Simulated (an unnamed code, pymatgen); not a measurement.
# Indexing a powder pattern

Radiation: X-rays of λ = 0.3542 Å. One phase. It contains Cd and Be. Its calculated density is 7.69 g/cm³.

Simulated with pymatgen: kinematic powder X-ray diffraction, neutral independent atoms without anomalous dispersion, Lorentz-polarisation factor of an unpolarised beam without monochromator; isotropic B of 1.03 Å² (Cd) and 1.74 Å² (Be). Listed are all lines between 0° and 16°.

```tsv
2θ (°)	I
5.258	22.8
6.072	12.1
8.591	100.0
10.077	12.1
10.527	3.5
12.161	17.0
13.257	5.0
13.603	4.5
14.908	33.3
15.818	3.5
```

**Task.** Index the lines, give the cell and say what the absences tell of the space group.

Take 1/d² = (2 sin θ/λ)² for each line. The values are whole multiples N of one number, 0.022359 Å⁻², so the metric is cubic with N = h² + k² + l².

```
2θ (°)  1/d² (Å⁻²)   N       hkl  a = d√N (Å)
 5.258     0.06708   3       111       6.6875
 6.072     0.08944   4       200       6.6876
 8.591     0.17887   8       220       6.6877
10.077     0.24592  11       311       6.6880
10.527     0.26831  12       222       6.6876
12.161     0.35774  16       400       6.6877
13.257     0.42482  19       331       6.6876
13.603     0.44718  20       420       6.6876
14.908     0.53659  24       422       6.6878
15.818     0.60367  27  511, 333       6.6878
```

Cell: a = 6.688 Å; volume 299.1 Å³.

All indices obey h, k, l all odd or all even, so the lattice is face-centred (F). The space group sets no further condition on zones or rows. Absences alone leave F23, Fm-3, F432, F-43m and Fm-3m; intensities must choose among them.

The cell's mass is ρV/1.6605 = 1385 u, which 4 × BeCd3 (346.25 u each) matches.

Structure used (BeCd3, Fm-3m (no. 225)):

| site | atom | x | y | z |
| --- | --- | --- | --- | --- |
| 4b | Cd | 1/2 | 0 | 0 |
| 8c | Cd | 1/4 | 1/4 | 3/4 |
| 4a | Be | 0 | 0 | 0 |

A made-up structure: cell and coordinates come from a r2SCAN relaxation of a made-up starting structure.

Run times and hardware (BeCd3), all on 4 threads of AMD EPYC 9B45 (Zen 5), shared host:

| program | run | level | atoms | k-mesh | cutoff | wall time |
| --- | --- | --- | --- | --- | --- | --- |
| pymatgen | X-ray powder pattern | – | – | – | – | 0.85 s |
| unnamed code | cell relaxation | r2SCAN | 4 | 7×7×7 | 500 eV | 4 s |

[Logs are printed without paths, hosts, clocks, repeated set-up lines and the standing remarks that a program may print on its own settings, such as how far it seeks lower states.]

[A formula made up here can match a known compound.]
